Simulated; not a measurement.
# Gaps and forces of random alloy of the zinc-blende GaP-GaAs line, x = 0.375 (64 atoms) up the ladder of functionals

Wanted: a ladder of functionals for random alloy of the zinc-blende GaP-GaAs line, x = 0.375 (64 atoms) at one geometry.

Program: an electronic-structure code. Level of theory: Kohn-Sham DFT, PBE, PAW (set soft_2), plane waves. Results are calculated unless marked as measured.

## Step 1: Starting point

The cell holds 64 atoms: 32 Ga, 20 P and 12 As. Its edges and angles: a = 11.200 Å, b = 11.200 Å, c = 11.200 Å, α = 90.0°, β = 90.0°, γ = 90.0°. It derives from GaP (zinc-blende GaP-GaAs) and GaAs, repeated 2×2×2. Zinc-blende GaP-GaAs: 64 atoms, 12 of 32 P sites given to As at random, cell and internal coordinates interpolated linearly between the end members (Vegard's rule); not relaxed, displaced by a Gaussian of 0.02 Å. Lattice constants are starting values near those of PBE.

Limits known from the start: The host structure and its lattice constant were typed by rule, without a check against the phase diagram. Only the Γ point is sampled, in a cell whose shortest periodic width is 11 Å.

## Step 2: Plane-wave single point

The first run fixes the reference, at a cutoff of 420 eV.

Contents of input.yaml:

```yaml
crystal:
  lattice:
    - [11.2, 0.0, 0.0]
    - [0.0, 11.2, 0.0]
    - [0.0, 0.0, 11.2]
  atoms:
    - { symbol: Ga, position: [0.0029, 0.99891, 0.99906] }
    - { symbol: P, position: [0.12308, 0.12655, 0.12089] }
    - { symbol: Ga, position: [0.00312, 0.24864, 0.25057] }
    - { symbol: As, position: [0.12455, 0.37761, 0.37132] }
    - { symbol: Ga, position: [0.24942, 0.99931, 0.25202] }
    - { symbol: As, position: [0.37304, 0.12469, 0.37343] }
    - { symbol: Ga, position: [0.25008, 0.25104, 0.99803] }
    - { symbol: P, position: [0.37704, 0.37661, 0.1259] }
    - { symbol: Ga, position: [0.00161, 0.99878, 0.49978] }
    - { symbol: P, position: [0.12333, 0.12452, 0.62595] }
    - { symbol: Ga, position: [0.99876, 0.24929, 0.74877] }
    - { symbol: P, position: [0.12349, 0.3738, 0.87498] }
    - { symbol: Ga, position: [0.248, 0.00042, 0.75296] }
    - { symbol: As, position: [0.37633, 0.12466, 0.87341] }
    - { symbol: Ga, position: [0.24867, 0.25302, 0.50009] }
    - { symbol: P, position: [0.37386, 0.37534, 0.62875] }
    - { symbol: Ga, position: [0.00021, 0.5011, 0.00054] }
    - { symbol: As, position: [0.12437, 0.62296, 0.12438] }
    - { symbol: Ga, position: [0.99963, 0.75105, 0.2515] }
    - { symbol: P, position: [0.12666, 0.87551, 0.37658] }
    - { symbol: Ga, position: [0.24865, 0.50224, 0.25092] }
    - { symbol: As, position: [0.37447, 0.62587, 0.37487] }
    - { symbol: Ga, position: [0.25202, 0.75271, 0.0039] }
    - { symbol: As, position: [0.37251, 0.87242, 0.1241] }
    - { symbol: Ga, position: [0.00029, 0.50156, 0.50056] }
    - { symbol: P, position: [0.12139, 0.62445, 0.62648] }
    - { symbol: Ga, position: [0.00041, 0.75136, 0.7496] }
    - { symbol: P, position: [0.12464, 0.87533, 0.87573] }
    - { symbol: Ga, position: [0.25035, 0.50021, 0.7488] }
    - { symbol: As, position: [0.37567, 0.62522, 0.87702] }
    - { symbol: Ga, position: [0.25214, 0.75033, 0.49933] }
    - { symbol: P, position: [0.37386, 0.87576, 0.62514] }
    - { symbol: Ga, position: [0.49939, 8.0e-05, 0.99889] }
    - { symbol: P, position: [0.62625, 0.1242, 0.12719] }
    - { symbol: Ga, position: [0.50072, 0.25106, 0.24804] }
    - { symbol: P, position: [0.6253, 0.37632, 0.3733] }
    - { symbol: Ga, position: [0.74952, 6.0e-05, 0.24755] }
    - { symbol: As, position: [0.87556, 0.12651, 0.37347] }
    - { symbol: Ga, position: [0.75063, 0.24766, 0.99993] }
    - { symbol: P, position: [0.87211, 0.377, 0.12573] }
    - { symbol: Ga, position: [0.49996, 0.99862, 0.50227] }
    - { symbol: As, position: [0.62851, 0.12168, 0.62721] }
    - { symbol: Ga, position: [0.50291, 0.2506, 0.74786] }
    - { symbol: P, position: [0.62654, 0.37468, 0.87392] }
    - { symbol: Ga, position: [0.7478, 0.00098, 0.75142] }
    - { symbol: As, position: [0.87389, 0.12593, 0.87296] }
    - { symbol: Ga, position: [0.75143, 0.25008, 0.49967] }
    - { symbol: As, position: [0.87482, 0.37655, 0.62634] }
    - { symbol: Ga, position: [0.50095, 0.50025, 0.00014] }
    - { symbol: P, position: [0.6261, 0.62542, 0.12622] }
    - { symbol: Ga, position: [0.49945, 0.74565, 0.25186] }
    - { symbol: P, position: [0.62891, 0.87579, 0.37482] }
    - { symbol: Ga, position: [0.74976, 0.49979, 0.25003] }
    - { symbol: P, position: [0.873, 0.62408, 0.37322] }
    - { symbol: Ga, position: [0.75044, 0.74947, 0.00088] }
    - { symbol: P, position: [0.87469, 0.87676, 0.12538] }
    - { symbol: Ga, position: [0.50391, 0.49661, 0.49884] }
    - { symbol: P, position: [0.62661, 0.62951, 0.62456] }
    - { symbol: Ga, position: [0.50008, 0.7496, 0.75238] }
    - { symbol: As, position: [0.62449, 0.87621, 0.87443] }
    - { symbol: Ga, position: [0.74773, 0.50056, 0.7509] }
    - { symbol: P, position: [0.87731, 0.6248, 0.8739] }
    - { symbol: Ga, position: [0.751, 0.75043, 0.5005] }
    - { symbol: P, position: [0.87487, 0.87707, 0.62566] }
kpoints:
  mp_grid: { grid: [1, 1, 1] }
hamiltonian:
  xc: pbe
scf:
  occupations: { method: fixed }
output:
  forces: true
  stress: true
  populations: true
  dos:
    method: { smearing: { sigma: 0.08 } }
    de: 0.1
    projected: { site_lists: { As: [As], Ga: [Ga], P: [P] } }
  eigenvalues: true
  write_density: true
  write_potential: true
  volumetric_format: npy
```

Started as:

```sh
$ dft run input.yaml --threads 4 --pin off --max-ram 8192MiB --backend cpu --events-out ev --progress --plain --runs-dir out
```

Numbers of over 12 decimals in the logs are rounded to 6 here.

What it wrote:

```text
Engine: dft, x86_64-unknown-linux-gnu
Pseudopotentials: kind: paw
Pseudopotential: Ga, paw, valence charge 13, recommended cutoff 420 eV (normal), Ga.paw
Pseudopotential: P, paw, valence charge 5, recommended cutoff 420 eV (normal), P.paw
Pseudopotential: As, paw, valence charge 15, recommended cutoff 420 eV (normal), As.paw
[... 5 lines on functional and potentials left out ...]
Crystal: 64 atoms, lattice volume = 1404.928 Å³
Basis set: ecut = 420 eV, 27609 PW (Γ), exchange–correlation on 150×150×150 points (8 copies of the dense FFT grid, shifted against one another)
Bands: 418, of which v1, the nominal top of the filled ones, is band 348 counted from 1 (347 counted from 0)
Symmetry: 1 space group operations
Space group: P1 (ITA 1), of the structure as read, at distance tolerance 1.1e-4 Å
k-points: 1
[... 7 lines on functional and potentials left out ...]
Initial density: superposition of atomic densities (neutral atoms: chi_scale 0, normalization atom), corrected by the library's trained network
Initial wavefunctions: pseudopotential atomic-orbital guess
Functional: x = pbe(κ = 0.804, μ = 0.219515), c = pbe(β = 0.066725)
SCF iter   1: F=—  HF=-194462.790201 eV  |F-HF|=—  |Δ(HF+E_count)|=         —  Δρ=1.78e-3  dr2=3.35e-2  ethr=1.77e-3  ⟨swp⟩=5.0  Hψ=1306  notcnv=0  defer=65
preconditioner: auto → Resta (q_TF=auto, 2.427 Å⁻¹)  ε∞=3.9  [insulator: Δε(μ)=0.973 eV  Ē_g=13.995 eV  n_scr=340 (ndim 8)  ℏωp=23.8 eV  f_vac=0.042  ε∞_Penn≈3.9]
SCF iter   2: F=—  HF=-194462.735874 eV  |F-HF|=—  |Δ(HF+E_count)|=   5.43e-2  Δρ=6.95e-4  dr2=6.94e-3  ethr=4.82e-6  ⟨swp⟩=3.0  Hψ=892  notcnv=0  defer=68
SCF iter   3: F=—  HF=-194462.736742 eV  |F-HF|=—  |Δ(HF+E_count)|=   8.69e-4  Δρ=4.44e-4  dr2=1.49e-3  ethr=9.96e-7  ⟨swp⟩=2.0  Hψ=703  notcnv=0  defer=68
SCF iter   4: F=—  HF=-194462.735650 eV  |F-HF|=—  |Δ(HF+E_count)|=   1.09e-3  Δρ=1.44e-4  dr2=2.22e-4  ethr=2.14e-7  ⟨swp⟩=2.0  Hψ=641  notcnv=0  defer=68
SCF iter   5: F=—  HF=-194462.735766 eV  |F-HF|=—  |Δ(HF+E_count)|=   1.16e-4  Δρ=3.73e-5  dr2=1.72e-5  ethr=3.19e-8  ⟨swp⟩=2.0  Hψ=701  notcnv=0  defer=68
SCF iter   6: F=—  HF=-194462.735018 eV  |F-HF|=—  |Δ(HF+E_count)|=   7.48e-4  Δρ=2.55e-5  dr2=5.77e-6  ethr=2.47e-9  ⟨swp⟩=3.0  Hψ=704  notcnv=0  defer=68
SCF iter   7: F=—  HF=-194462.735019 eV  |F-HF|=—  |Δ(HF+E_count)|=   1.87e-6  Δρ=6.93e-6  dr2=5.89e-7  ethr=8.29e-10  ⟨swp⟩=2.0  Hψ=642  notcnv=0  defer=68
SCF iter   8: F=-194462.735020 eV  HF=-194462.735020 eV  |F-HF|=7.13e-8  |Δ(HF+E_count)|=   9.00e-7  Δρ=2.39e-6  dr2=7.93e-8  ethr=1.44e-11  ⟨swp⟩=22.0  Hψ=4853  notcnv=0
SCF 1 converged in 8 iterations: F = -194462.735020 eV  dr2 = 7.93e-8
  greatest PAW one-centre occupation: 0.999 electrons in one spin orbital (limit 2), on the As atom at site 23 (counted from 0), in its partial waves of l = 2
SCF converged after 8 iterations
Free energy (F): -194462.735020 eV
Harris-Foulkes:  -194462.735020 eV  (|F-HF|=7.13e-8)
Internal energy: -194462.735020 eV  (E = F + TS)
E sigma→0 (E₀):  -194462.735020 eV
Fermi energy:    7.108795 eV
--- Per-component energies (eV) ---
  E_band       = -5228.977554
  E_kinetic    = 6337.094270
  E_local      = -97338.533147  (includes V_loc(G=0)·N_el)
  E_nonlocal   = 6238.440986
  E_hartree    = 47059.914564
  E_xc         = -4376.824973
  E_vxc        = -4004.471288  (∫ρ·V_xc dr)
  E_paw        = -97084.702515  (= ΣΔE_a)
  E_vpaw       = -10581.253662  (= ΣTr[D̂ρ^β])
  E_aug_tail   = -0.003429  (compensation charges beyond the density's cutoff)
  E_ewald      = -55298.120777
  E_smearing   = -0.000000  (= −TS)
  E_closure    = 0.000000  (closes the sum)
  Σ components = -194462.735020   (vs F -194462.735020, Δ=0.00e0)
--- Forces (eV/Å), atoms counted from 1 ---
  atom   1  Ga    -0.14307906    -0.12776118     0.25462354
  atom   2  P      0.36335890    -0.17496242     0.37665375
  atom   3  Ga    -0.38206203     0.16606605    -1.03747289
  atom   4  As     0.03545523    -0.10836353     0.51449222
  atom   5  Ga    -0.83068099     0.06167520    -0.44897309
  atom   6  As     0.35493471     0.21437593     0.34372769
  atom   7  Ga    -0.19693704     0.36016022     0.41009512
  atom   8  P     -0.24143930    -0.04551269    -0.13294924
  atom   9  Ga     0.11145207    -0.14004574     0.34610150
  atom  10  P      0.19955415     0.08112801    -0.09478989
  atom  11  Ga     0.76580147     0.08413663     0.05484185
  atom  12  P      0.09420033     0.15909812    -0.10242092
  atom  13  Ga    -0.28248622    -0.34968655    -0.62309794
  atom  14  As    -0.01944516     0.28192357     0.07999168
[...]
atom  63  Ga     0.17229153     0.10790255    -0.11716906
  atom  64  P      0.04349867    -0.14761975    -0.00603150
  max |Σ_I F_I| component: 8.21e-6 eV/Å
--- Stress (GPa, compression-positive) ---
        0.226081       0.141925      -0.043621
        0.141925       0.245932       0.108968
       -0.043621       0.108968       0.216171
  P = ⅓ Tr σ = 0.2294 GPa (2.294 kbar)
--- Band table (eV) ---
  k-point 0: bands = ["-27.9235", "-27.9217", "-27.9194", "-27.9174", [... 402 levels ...], "12.4453", "12.4778", "12.4944", "12.5224", "12.5544", "12.5594", "12.5686", "12.5758", "12.5950", "12.6299", "12.6405", "12.6510"]
--- Löwdin populations: 64 sites ---
  site symbol       q [e]
     0     Ga     12.9205
     1      P      5.0443
     2     Ga     12.9179
[...]
63      P      5.0451
  spilling = 0.002024 (of n_electrons = 696.000000)
```

Elapsed: 15 s, on 4 threads of INTEL XEON PLATINUM 8581C at 2.10GHz (Emerald Rapids), shared host; peak memory 2 GiB.

Reading the cycles: dr2 is the Hartree energy of the density residual (eV), the measure of convergence; HF is the Harris–Foulkes estimate of the energy, which meets the free energy F at convergence.

The run gave:

```yaml
free_energy: -194462.7350 eV
free_energy_per_atom: -3038.4802 eV/atom
scf_cycles: 8
pressure: 0.2294 GPa
r_m_s_force_component: 0.3538 eV/Å
longest_force: 1.264 eV/Å
fermi_energy: 7.109 eV
spacing_of_highest_filled_and_lowest_empty_level: 0.9645 eV
spilling_of_the_projection: 0.002024
```

The r.m.s. force component of 0.35 eV/Å and the pressure of 0.23 GPa set the scale for the differences below.

## Step 3: Functional HSE06

HSE06 mixes in a quarter of exact exchange at short range, which counters self-interaction, at a higher cost.

This step: Kohn-Sham DFT, HSE06, PAW (set soft_2), plane waves.

Changes to input.yaml since step 2:

```diff
@@ -10,3 +10,3 @@
 hamiltonian:
-  xc: pbe
+  xc: hse06
 scf:
@@ -22,4 +22 @@
   eigenvalues: true
-  write_density: true
-  write_potential: true
-  volumetric_format: npy
```

What it wrote:

```text
Warning: output.stress: scf.convergence.dr2_threshold = 1e-7 eV (the SCF's general default) is looser than the 1.6e-9 eV advised for a printed stress (1e-10 eV for each atom of the cell: 64, of which 16 are counted). What an SCF threshold leaves in a stress goes as its square root, and in the free energy as the threshold itself, and one threshold admits the most on a small cell: [...]
Warning: output.stress: scf.exx.energy_threshold = 1e-6 eV is looser than the 1.6e-7 eV advised for a stress under a hybrid functional (1e-8 eV for each atom of the cell: 64, of which 16 are counted). Every SCF of the exchange loop can meet its threshold on dr2 while the loop round them stops early: [...]
exact exchange: scf.exx.singularity resolves to wigner_seitz, which cuts the screened interaction at the faces of the exchange supercell's Wigner-Seitz cell, so that each pair interacts once, at the shortest of its separations (the periodic images that this leaves out come, [...]
[...]
davidson cushion auto → on  (no smearing: the cushion is to keep the highest requested band from converging to the state above it; pin scf.eigensolver.cushion to override)
Crystal: 64 atoms, lattice volume = 1404.928 Å³
Basis set: ecut = 420 eV, 27609 PW (Γ), exchange–correlation on 150×150×150 points (8 copies of the dense FFT grid, shifted against one another)
Bands: 418, of which v1, the nominal top of the filled ones, is band 348 counted from 1 (347 counted from 0)
Symmetry: 1 space group operations
[...]
k-points: 1
[...]
SCF iter   1: F=—  HF=-194462.721222 eV  |F-HF|=—  |Δ(HF+E_count)|=         —  Δρ=1.65e-3  dr2=2.27e-2  ethr=1.77e-3  ⟨swp⟩=10.0  Hψ=1780  notcnv=0
[...]
iter 6 solved again at ethr=6.26e-10 eV; its pass at ethr=2.37e-8 eV (dr2=4.36e-6 eV) is discarded
SCF iter   6: F=-194462.734548 eV  HF=-194462.734544 eV  |F-HF|=3.80e-6  |Δ(HF+E_count)|=   1.74e-6  Δρ=2.25e-5  dr2=4.68e-6  ethr=6.26e-10  ⟨swp⟩=5.0  Hψ=2398  notcnv=0
SCF 1 stopped early in 6 iterations: F = -194462.734548 eV  dr2 = 4.68e-6
[...]
Exchange kernel: α = 0.2500, screened, ω = 0.2079 Å⁻¹, Wigner–Seitz truncation, v(0) = 955.1764 eV·Å³, q-mesh 1×1×1, nearest image of the exchange supercell L = 11.20 Å, pair-density grid 50×50×50, without the augmentation charges, whose exchange is taken in its separable form (sized by the pseudopotential files, [...]
Frozen-core exchange: fock
SCF iter   1: F=—  HF=-194505.485026 eV  |F-HF|=—  |Δ(HF+E_count)|=         —  Δρ=1.27e-2  dr2=8.92e-1  ethr=6.73e-9  ⟨swp⟩=10.0  Hψ=3307  notcnv=0
[...]
SCF iter   7: F=—  HF=-194505.233312 eV  |F-HF|=—  |Δ(HF+E_count)|=   7.28e-3  Δρ=2.28e-4  dr2=4.16e-4  ethr=6.73e-9  ⟨swp⟩=6.0  Hψ=1796  notcnv=0
SCF iter   8: F=-194505.233038 eV  HF=-194505.233050 eV  |F-HF|=1.12e-5  |Δ(HF+E_count)|=   2.63e-4  Δρ=2.85e-5  dr2=1.92e-5  ethr=6.73e-9  ⟨swp⟩=4.0  Hψ=1592  notcnv=0
SCF 2 stopped early in 8 iterations: F = -194505.233038 eV  dr2 = 1.92e-5
  Residual-converged pass: ⟨swp⟩=3.0  Hψ=962  notcnv=0  max |occ|·‖R‖ = 6.3e-6 eV (tolerance 6.7e-6 eV)  dr2=1.93e-5  dr2_onsite=2.43e-6  max |Δocc| = 0.0e0
hybrid outer 1: dexx = +3.081e-1 eV, tail = 1.01e-3 eV
[...]
Frozen-core exchange: fock
SCF iter   1: F=—  HF=-194505.228801 eV  |F-HF|=—  |Δ(HF+E_count)|=         —  Δρ=6.05e-5  dr2=8.35e-5  ethr=7.26e-7  ⟨swp⟩=4.0  Hψ=1041  notcnv=0
[...]
SCF iter   6: F=—  HF=-194505.228826 eV  |F-HF|=—  |Δ(HF+E_count)|=   1.48e-7  Δρ=9.84e-7  dr2=1.56e-7  ethr=7.48e-11  ⟨swp⟩=7.0  Hψ=1071  notcnv=0  defer=3
SCF iter   7: F=-194505.228826 eV  HF=-194505.228826 eV  |F-HF|=1.72e-9  |Δ(HF+E_count)|=   2.51e-8  Δρ=4.16e-7  dr2=9.87e-9  ethr=1.89e-11  ⟨swp⟩=5.0  Hψ=981  notcnv=0
SCF 3 converged in 7 iterations: F = -194505.228826 eV  dr2 = 9.87e-9
[...]
hybrid outer 2: dexx = +3.213e-5 eV, tail = 5.11e-7 eV, Δε = 2.90e-3 eV (about 8.13e-5 eV left of the loop's levels), ΔF = 4.66e-3 eV/Å (tail 7.19e-4)
[...]
Frozen-core exchange: fock
SCF iter   1: F=—  HF=-194505.228822 eV  |F-HF|=—  |Δ(HF+E_count)|=         —  Δρ=1.65e-6  dr2=4.38e-8  ethr=3.67e-10  ⟨swp⟩=10.0  Hψ=1113  notcnv=0
[...]
SCF iter   2: F=-194505.228822 eV  HF=-194505.228822 eV  |F-HF|=5.38e-9  |Δ(HF+E_count)|=   6.11e-9  Δρ=4.40e-7  dr2=1.00e-8  ethr=4.84e-12  ⟨swp⟩=5.0  Hψ=1369  notcnv=0
SCF 4 converged in 2 iterations: F = -194505.228822 eV  dr2 = 1.00e-8
[...]
hybrid SCF converged: 3 outer / 17 inner (+6 warm-up), last move |dexx| = 1.68e-8 eV, tail = 2.26e-8 eV
Stability not checked: this state was not tested for a lower state beside it, because the functional holds exact exchange (a hybrid, or Hartree-Fock), whose exchange loop this test does not read (fock_operator; see scf.lower_state_search)
Free energy (F): -194505.228822 eV
Frozen-core exchange: fock
[...]
Internal energy: -194505.228822 eV  (E = F + TS)
E sigma→0 (E₀):  -194505.228822 eV
Fermi energy:    6.661534 eV
[...]
Σ components = -194505.228822   (vs F -194505.228822, Δ=2.91e-11)
--- Forces (eV/Å), atoms counted from 1 ---
  atom   1  Ga    -0.16729032    -0.11379400     0.24992779
  atom   2  P      0.38521013    -0.18663235     0.40472839
  atom   3  Ga    -0.40560197     0.18154975    -1.04480579
  atom   4  As     0.04107284    -0.11954907     0.54620218
[...]
atom  64  P      0.05292327    -0.16129762    -0.00944015
  max |Σ_I F_I| component: 1.22e-4 eV/Å
--- Stress (GPa, compression-positive) ---
       -1.750045       0.141079      -0.042585
        0.141079      -1.727139       0.107984
       -0.042585       0.107984      -1.757693
  P = ⅓ Tr σ = -1.7450 GPa (-17.450 kbar)
--- Band table (eV) ---
[...]
--- Löwdin populations: 64 sites ---
  site symbol       q [e]
     0     Ga     12.8774
     1      P      5.0857
     2     Ga     12.8763
[...]
63      P      5.0868
  spilling = 0.002081 (of n_electrons = 696.000000)
```

The job ended after 4.5 min (4 threads; peak memory 4.5 GiB).

The program notes that the exchange threshold is loose for the stress and the SCF threshold is loose for the stress.

Forces differ from the reference by 13 meV/Å r.m.s., 3.7 % of their size; the pressure by -2.0 GPa and the gap by +0.97 eV. It took 4.5 min and 23 cycles; the reference's time can't be set against it, since the two runs asked for unlike analyses.

Numbers from this run:

| Quantity | Value |
| --- | --- |
| free energy | -194505.2288 eV |
| free energy per atom | -3039.1442 eV/atom |
| SCF cycles | 23 |
| pressure | -1.745 GPa |
| r.m.s. force component | 0.3604 eV/Å |
| longest force | 1.286 eV/Å |
| Fermi energy | 6.662 eV |
| gap (highest filled to lowest empty level) | 1.934 eV |
| spilling of the projection | 0.002081 |

Length of the force by element:

| element | coordination | atoms | mean length of the force (eV/Å) | spread | least | most |
| --- | --- | --- | --- | --- | --- | --- |
| As | all | 12 | 0.535 | 0.255 | 0.218 | 1.10 |
| Ga | all | 32 | 0.680 | 0.290 | 0.137 | 1.29 |
| P | all | 20 | 0.376 | 0.145 | 0.17 | 0.638 |

Löwdin charges by element (they lack the spilled electrons, 0.023 e an atom on average):

| element | coordination | atoms | mean charge (e) | spread | least | most |
| --- | --- | --- | --- | --- | --- | --- |
| As | all | 12 | -0.0683 | 0.003 | -0.0736 | -0.0632 |
| Ga | all | 32 | 0.123 | 0.0029 | 0.118 | 0.131 |
| P | all | 20 | -0.0842 | 0.0045 | -0.0932 | -0.0764 |

States in the cell by windows of 1 eV, zero at the Fermi level; the larger projections on atomic orbitals stand beside the total:

| from (eV) | to (eV) | total | P p | Ga p | As p | Ga s |
| --- | --- | --- | --- | --- | --- | --- |
| -10 | -8 | 0.0 | 0.0 | 0.0 | 0.0 | 0.0 |
| -8 | -7 | 17.7 | 4.6 | 1.2 | 3.6 | 7.9 |
| -7 | -6 | 9.9 | 2.8 | 0.6 | 1.6 | 4.6 |
| -6 | -5 | 22.4 | 6.2 | 2.4 | 3.7 | 7.4 |
| -5 | -4 | 11.1 | 3.3 | 0.5 | 2.0 | 3.1 |
| -4 | -3 | 49.0 | 18.5 | 17.2 | 10.7 | 1.5 |
| -3 | -2 | 12.0 | 5.2 | 4.0 | 2.7 | 0.0 |
| -2 | -1 | 63.9 | 29.7 | 16.8 | 16.7 | 0.0 |
| -1 | 0 | 5.2 | 2.7 | 0.6 | 1.7 | 0.0 |
| 0 | 1 | 0.9 | 0.5 | 0.1 | 0.3 | 0.0 |
| 1 | 2 | 3.4 | 0.1 | 0.3 | 0.1 | 1.6 |
| 2 | 3 | 30.6 | 3.3 | 10.7 | 2.0 | 7.5 |
| 3 | 4 | 24.0 | 3.6 | 8.4 | 2.0 | 5.3 |
| 4 | 5 | 18.0 | 2.2 | 7.6 | 1.1 | 1.7 |

The curve was stored every 0.10 eV, coarse against its broadening of 0.08 eV, so these counts are rough.

With fixed occupations the program's Fermi level is the highest filled level; weight inside the gap is the broadening of levels at its edges.

Between -26 and -10 eV lie 384 more states.

The stored curve holds about 576 of the 696 electrons; the rest, give or take the few that broadening carries across the Fermi level, lie in deeper levels below its range.

The levels nearest the highest filled one (over half full), pooled over k-points and spins:

| level less the highest filled one (eV) | occupation |
| --- | --- |
| -1.15 | 2 |
| -1.12 | 2 |
| -1.09 | 2 |
| -0.0449 | 2 |
| -0.0378 | 2 |
| 0 | 2 |
| 1.93 | 0 |
| 2.07 | 0 |
| 2.08 | 0 |
| 2.09 | 0 |
| 2.11 | 0 |
| 2.22 | 0 |

[end of part 1 of 3]

[Logs are printed without paths, hosts, clocks, repeated set-up lines and the standing remarks that a program may print on its own settings, such as how far it seeks lower states.]

[Hosts, paths, dates, database ids (printed as entryN), source tags and the programs' standing remarks are cut or masked in the printed files.]
